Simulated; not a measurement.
# Offsets and T(E) for GaAs/AlAs, part 4 of 4

Wanted: offsets, T(E) and decay with thickness for GaAs/AlAs. The lead is GaAs zinc blende(001) and the layer set into it AlAs zinc blende(001), on a common net of side 4.066 Å (+0.0 % and +0.4 % against typed lattice constants near PBE's). Layer spacings come from each crystal relaxed along the normal on that net, and the joins take bond lengths estimated from both crystals. The first steps treat the bulk crystals alone. A measured valence offset exists (0.57 eV, GaAs higher) and is compared at the end.

PBE DFT, plane waves, PAW files (the session's first sound run).

So far. Step 11 (Band offsets): The valence offset is -0.45 eV. Inside the windows the averaged potential varies by 0.0019 eV at most, within the program's limit of 0.03 eV. By hand: the valence edge lies +1.602 eV from the mean potential in the first crystal and +1.057 eV in the second, and the means differ by +0.094 eV across the join, so the offset is (+1.057) − (+1.602) + (+0.094) = -0.452 eV. Step 13 (Relaxing the interfaces): The largest force component on a free atom ends at 0.0056 eV/Å.

**14. T(E) with relaxed joins, stack GaAs 12 / AlAs 12, barrier thickness 17.12 Å**

This step: PBE DFT, plane waves, PAW files; ballistic transmission by layer matching, the first crystal as both leads.

T(E) again on the relaxed positions.

File input.yaml:

```yaml
crystal:
  lattice:
    - [4.066, 0.0, 0.0]
    - [0.0, 4.066, 0.0]
    - [0.0, 0.0, 34.3081099486]
  atoms:
    - { symbol: Ga, position: [0.0, 0.0, -1.81719e-05] }
    - { symbol: As, position: [0.5, 0.0, 0.0417596065] }
    - { symbol: Ga, position: [0.5, 0.5, 0.083536656] }
    - { symbol: As, position: [0.0, 0.5, 0.125304984] }
    - { symbol: Ga, position: [0.0, 0.0, 0.167073312] }
    - { symbol: As, position: [0.5, 0.0, 0.20884164] }
    - { symbol: Ga, position: [0.5, 0.5, 0.250609968] }
    - { symbol: As, position: [0.0, 0.5, 0.2923782961] }
    - { symbol: Ga, position: [0.0, 0.0, 0.3341466241] }
    - { symbol: As, position: [0.5, 0.0, 0.3759149521] }
    - { symbol: Ga, position: [0.5, 0.5, 0.4176728505] }
    - { symbol: As, position: [0.0, 0.5, 0.4596342121] }
    - { symbol: Al, position: [0.0, 0.0, 0.5010374525] }
    - { symbol: As, position: [0.5, 0.0, 0.5425894219] }
    - { symbol: Al, position: [0.5, 0.5, 0.5841432993] }
    - { symbol: As, position: [0.0, 0.5, 0.6257054161] }
    - { symbol: Al, position: [0.0, 0.0, 0.6672612687] }
    - { symbol: As, position: [0.5, 0.0, 0.7088218345] }
    - { symbol: Al, position: [0.5, 0.5, 0.7503853201] }
    - { symbol: As, position: [0.0, 0.5, 0.7919488271] }
    - { symbol: Al, position: [0.0, 0.0, 0.8335241728] }
    - { symbol: As, position: [0.5, 0.0, 0.8750985911] }
    - { symbol: Al, position: [0.5, 0.5, 0.9166702042] }
    - { symbol: As, position: [0.0, 0.5, 0.9580460841] }
kpoints:
  mp_grid: { grid: [6, 6, 1] }
scf:
  occupations: { method: fermi_dirac, width: 0.02585 }
  max_iter: 120
hamiltonian:
  xc: pbe
output:
  eigenvalues: true
  transmission:
    leads: [[5, 7]]
    kpoints: [[0.0, 0.0]]
    e_range: [-1.58, 2.12]
    de: 0.05
  write_potential: true
  write_density: true
  volumetric_format: npy
checkpoint:
  write: relaxed.run
  compress: false
  write_wavefunctions: false
```

Command:

```bash
$ dft run input.yaml --threads 4 --pin off --max-ram 16384MiB --backend cpu --events-out ev --progress --plain --runs-dir out
```

Numbers of over 12 decimals in the logs are rounded to 6 here.

Log:

```text
[...]
Crystal: 24 atoms, lattice volume = 567.194 Å³
Basis set: ecut = 420 eV, 11107 PW (Γ)
Bands: 166, of which v1, the nominal top of the filled ones, is band 138 counted from 1 (137 counted from 0)
Symmetry: 4 space group operations
[...]
k-points: 16 of 36
[...]
SCF iter   1: F=—  HF=-84206.784930 eV  |F-HF|=—  |Δ(HF+E_count)|=         —  Δρ=1.75e-3  dr2=5.12e-2  ethr=1.77e-3  ⟨swp⟩=5.9  Hψ=9618  notcnv=0  defer=55
[...]
SCF iter   9: F=-84206.769146 eV  HF=-84206.769146 eV  |F-HF|=1.09e-8  |Δ(HF+E_count)|=   1.28e-7  Δρ=1.20e-6  dr2=9.09e-9  ethr=3.62e-11  ⟨swp⟩=9.5  Hψ=11049  notcnv=0
SCF 1 converged in 9 iterations: F = -84206.769146 eV  dr2 = 9.09e-9
[...]
transmission: 12 of 43 steps passed
transmission: 20 of 43 steps passed
[...]
transmission: 43 of 43 steps passed
SCF converged after 9 iterations
Free energy (F): -84206.769146 eV
[...]
Internal energy: -84206.769146 eV  (E = F + TS)
E sigma→0 (E₀):  -84206.769146 eV
Entropy (-TS):   -0.000000 eV (-0.000 meV/atom)
Fermi energy:    7.227764 eV
[...]
--- Band table (eV; the first three rows and the last of 16) ---
  k-point 0: bands = [... 134 lower, 6.5074, 6.7855, 6.8455, 6.8456, 7.5893, 8.0824, 8.2621, 8.4929, ... 24 higher]
  k-point 1: bands = [... 134 lower, 6.4735, 6.4853, 6.5234, 6.7560, 8.4965, 8.5333, 8.6056, 8.7227, ... 24 higher]
  k-point 2: bands = [... 134 lower, 6.0350, 6.1496, 6.2745, 6.4206, 8.2427, 8.2702, 8.7511, 8.8549, ... 24 higher]
  k-point 15: bands = [... 134 lower, 4.4661, 4.4688, 4.4695, 4.4695, 8.1961, 8.2170, 8.7170, 8.7172, ... 24 higher]
--- Transmission ---
  basis      : 145 plane waves across, 43 finite elements along
  points     : 1, as listed
[...]
channels       : 1.000000e0 a spin
[...]
junction   : crystal 0 to crystal 0, 7.20 to 38.64 Å
    transmission   : 7.187091e-2 a spin
[...]
```

It took 72 s on 4 threads of Arm Neoverse V1, shared host; peak memory 2.5 GiB; 4.7 min of CPU time.

This step gave:

| Property | Result |
| --- | --- |
| free energy | -84206.7691 eV |
| Fermi energy | 7.228 eV |
| potential step in the lower lead | 1.2 meV |

One spin. The transmission, mean over the listed wavevectors by energy, zero at the Fermi level:

```tsv
energy (eV)	transmission, mean over the listed wavevectors
-1.380	2.93
-1.180	2.54
-0.980	2.47
-0.780	1.09
-0.580	0.305
-0.380	0.188
-0.180	0
0.020	0.0719
0.220	0.0967
0.420	0.112
0.620	0.137
0.820	0.226
1.020	0.0488
1.220	0.432
1.420	1.32
1.620	2.01
1.820	2.86
2.020	2.11
```

At the listed wavevectors the lead's channels close after -0.28 eV and open again at -0.08 eV (grid energies). At +0.12 eV, 0.2 eV over the upper of these grid energies, the mean transmission is 0.088, and at -0.48 eV it is 0.23. In the worse lead the potential repeats within 1.2 meV, which the program lets pass.

**15. Band offsets on the relaxed joins**

This step: Band offsets by the line-up of averaged potentials, PBE DFT, plane waves, PAW files.

The spacings at the joins set the interface dipole, so the alignment is repeated on the relaxed stack.

File align.yaml:

```yaml
offset:
  left: { bulk: { run: GaAs.run }, window: [5.011, 10.739], period: 2.866 }
  right: { bulk: { run: AlAs.run }, window: [22.181, 27.885], period: 2.852 }
  interface: { run: relaxed.run, axis: 3 }
```

Command:

```bash
$ dft align-bands align.yaml -- --threads 4 --pin off
```

Log:

```text
valence offset -0.444 eV, conduction offset +0.861 eV (right less left)
[...]
line-up +0.1011 eV
```

Wall time 0.09 s (4 threads).

Numbers from this step:

| Item | Value |
| --- | --- |
| valence-band offset | -0.4442 eV |
| conduction-band offset | 0.8609 eV |
| line-up of the mean potentials | 0.1011 eV |
| climb of the potential across the left window | -0.001217 eV |
| climb of the potential across the right window | 0.003455 eV |

The valence offset is -0.44 eV. Inside the windows the averaged potential varies by 0.0035 eV at most, within the program's limit of 0.03 eV. By hand: the valence edge lies +1.602 eV from the mean potential in the first crystal and +1.057 eV in the second, and the means differ by +0.101 eV across the join, so the offset is (+1.057) − (+1.602) + (+0.101) = -0.444 eV.

**16. The same cell, other settings: output.transmission.temperature = 150.0**

This step: PBE DFT, plane waves, PAW files; ballistic transmission by layer matching, the first crystal as both leads; changed: output.transmission.temperature = 150.0.

System of this step: GaAs (12) / AlAs (2). The cell holds 14 atoms: 6 Ga, 7 As and 1 Al. Its edges and angles: a = 4.066 Å, b = 4.066 Å, c = 20.253 Å, α = 84.2°, β = 84.2°, γ = 90.0°. Regions: 0: GaAs, 12 atoms (6 Ga and 6 As); 1: AlAs, 2 atoms (1 Al and 1 As). The structure's axis is c.

This run repeats an earlier one, its twin (the barrier run, GaAs 12 / AlAs 2), with one setting changed (output.transmission.temperature; files written aside). It is meant to test how the leads' temperature enters. Where the input is shown as a difference, that is against the step before, not the twin.

File input.yaml:

```yaml
crystal:
  lattice:
    - [4.066, 0.0, 0.0]
    - [0.0, 4.066, 0.0]
    - [2.033, 2.033, 20.0479174856]
  atoms:
    - { symbol: Ga, position: [0.0, 0.0, 0.0] }
    - { symbol: As, position: [0.4642608168, -0.0357391832, 0.0714783663] }
    - { symbol: Ga, position: [0.4285216337, 0.4285216337, 0.1429567326] }
    - { symbol: As, position: [-0.1072175495, 0.3927824505, 0.2144350989] }
    - { symbol: Ga, position: [-0.1429567326, -0.1429567326, 0.2859134652] }
    - { symbol: As, position: [0.3213040842, -0.1786959158, 0.3573918315] }
    - { symbol: Ga, position: [0.2855649011, 0.2855649011, 0.4288701978] }
    - { symbol: As, position: [-0.2501742821, 0.2498257179, 0.5003485641] }
    - { symbol: Ga, position: [-0.2859134652, -0.2859134652, 0.5718269304] }
    - { symbol: As, position: [0.1783473516, -0.3216526484, 0.6433052967] }
    - { symbol: Ga, position: [0.1426081685, 0.1426081685, 0.714783663] }
    - { symbol: As, position: [-0.3931310147, 0.1068689853, 0.7862620293] }
    - { symbol: Al, position: [-0.4285660696, -0.4285660696, 0.8571321392] }
    - { symbol: As, position: [0.0358686592, -0.4641313408, 0.9282626817] }
kpoints:
  mp_grid: { grid: [6, 6, 1] }
scf:
  occupations: { method: fermi_dirac, width: 0.02585 }
  max_iter: 120
hamiltonian:
  xc: pbe
output:
  eigenvalues: true
  transmission:
    leads: [[5, 7]]
    kpoints: [[0.0, 0.0]]
    e_range: [-1.58, 2.12]
    de: 0.05
    temperature: 150.0
  write_potential: true
  write_density: true
  volumetric_format: npy
```

Command:

```bash
$ dft run input.yaml --threads 4 --pin off --max-ram 16384MiB --backend cpu --events-out ev --progress --plain --runs-dir out
```

Log:

```text
[...]
Crystal: 14 atoms, lattice volume = 331.439 Å³
Basis set: ecut = 420 eV, 6519 PW (Γ)
Bands: 112, of which v1, the nominal top of the filled ones, is band 93 counted from 1 (92 counted from 0)
Symmetry: 1 space group operations
k-points: 20 of 36 (time reversal used)
[...]
SCF iter   1: F=—  HF=-57233.710940 eV  |F-HF|=—  |Δ(HF+E_count)|=         —  Δρ=1.75e-3  dr2=1.91e-2  ethr=1.77e-3  ⟨swp⟩=6.0  Hψ=7953  notcnv=0  defer=18
[...]
SCF iter   9: F=-57233.701740 eV  HF=-57233.701740 eV  |F-HF|=3.03e-9  |Δ(HF+E_count)|=   3.37e-9  Δρ=9.10e-7  dr2=2.87e-9  ethr=2.29e-11  ⟨swp⟩=3.1  Hψ=5501  notcnv=0
SCF 1 converged in 9 iterations: F = -57233.701740 eV  dr2 = 2.87e-9
[...]
transmission: 4 of 26 steps passed
transmission: 12 of 26 steps passed
transmission: 20 of 26 steps passed
transmission: 26 of 26 steps passed
SCF converged after 9 iterations
Free energy (F): -57233.701740 eV
[...]
Internal energy: -57233.701707 eV  (E = F + TS)
E sigma→0 (E₀):  -57233.701724 eV
Entropy (-TS):   -0.000033 eV (-0.002 meV/atom)
Fermi energy:    7.524672 eV
[...]
--- Band table (eV; the first three rows and the last of 20) ---
  k-point 0: bands = [... 89 lower, 6.6348, 7.3252, 7.3253, 7.3277, 7.6943, 8.7457, 8.8795, 9.1350, ... 15 higher]
  k-point 1: bands = [... 89 lower, 6.7003, 6.7406, 6.8440, 7.2162, 9.0002, 9.0562, 9.1704, 9.2375, ... 15 higher]
  k-point 2: bands = [... 89 lower, 6.4721, 6.5045, 6.6468, 6.8430, 8.5116, 8.8366, 9.1388, 9.5120, ... 15 higher]
  k-point 19: bands = [... 89 lower, 4.7388, 4.7448, 4.8811, 4.8838, 8.8695, 9.0274, 9.1715, 9.3165, ... 15 higher]
--- Transmission ---
  basis      : 145 plane waves across, 26 finite elements along
  points     : 1, as listed
[...]
channels       : 0.000000e0 a spin
[...]
slowest decay  : 0.0041 /Å at (0.0000, 0.0000)
  junction   : crystal 0 to crystal 0, 7.20 to 24.38 Å
    transmission   : 0.000000e0 a spin
[...]
```

Wall time 34 s (4 threads); peak memory 1.3 GiB; 2.2 min of CPU time.

Numbers from this step:

```
free energy                      : -57233.7017 eV
Fermi energy                     : 7.525 eV
potential step in the lower lead : 0.9 meV
```

One spin. The transmission, mean over the listed wavevectors by energy, zero at the Fermi level:

```tsv
energy (eV)	transmission, mean over the listed wavevectors
-1.58	2.84
-1.43	2.83
-1.33	2.83
-1.18	2.82
-1.08	2.81
-0.93	2.79
-0.83	2.78
-0.68	2.75
-0.58	2.71
-0.43	2.63
-0.28	2.39
-0.18	1.78
-0.03	0
0.02	0
0.07	0.829
0.22	0.906
0.32	0.915
0.47	0.921
0.57	0.923
0.72	0.926
0.82	0.926
0.97	0.924
1.12	0.900
1.22	0.426
1.37	1.49
1.47	1.62
1.62	2.27
1.72	2.34
1.87	2.38
1.92	2.39
1.97	2.38
2.12	2.28
```

The temperature enters the conductance and not T(E) itself. No conductance was computed here for it to change.

**17. Summary of results**

```
valence-band offset (barrier less lead)    : -0.452 eV
conduction-band offset (barrier less lead) : 0.853 eV
valence-band offset, relaxed joins         : -0.444 eV
conduction-band offset, relaxed joins      : 0.861 eV
```

In words: On joins as laid the valence offset is -0.45 eV and the conduction offset +0.85 eV. The second crystal's gap straddles the lead's (type I), so it is a barrier for electrons and for holes. The offsets join the lowest edges, whatever their valley, so carriers of one wavevector can meet a higher barrier. On relaxed joins the offsets are -0.44 and +0.86 eV, of the same type. Experiment puts the valence edge of GaAs 0.57 ± 0.01 eV above that of AlAs (ballistic carrier spectroscopy, as the slope over an AlGaAs series; Bandgap and Band Offsets Determination of Semiconductor Heterostructures using Three-terminal Ballistic Carrier Spectroscopy, 2009). This run gives +0.44 eV, 0.13 eV under it. Strain and layer thickness needn't match the sample's. A semilocal functional narrows gaps, and that error enters the offsets. The transmission is the mean over the listed wavevectors alone, without spin-orbit coupling.

[Logs are printed without paths, hosts, clocks, repeated set-up lines and the standing remarks that a program may print on its own settings, such as how far it seeks lower states.]

[Hosts, paths, dates, database ids (printed as entryN), source tags and the programs' standing remarks are cut or masked in the printed files.]
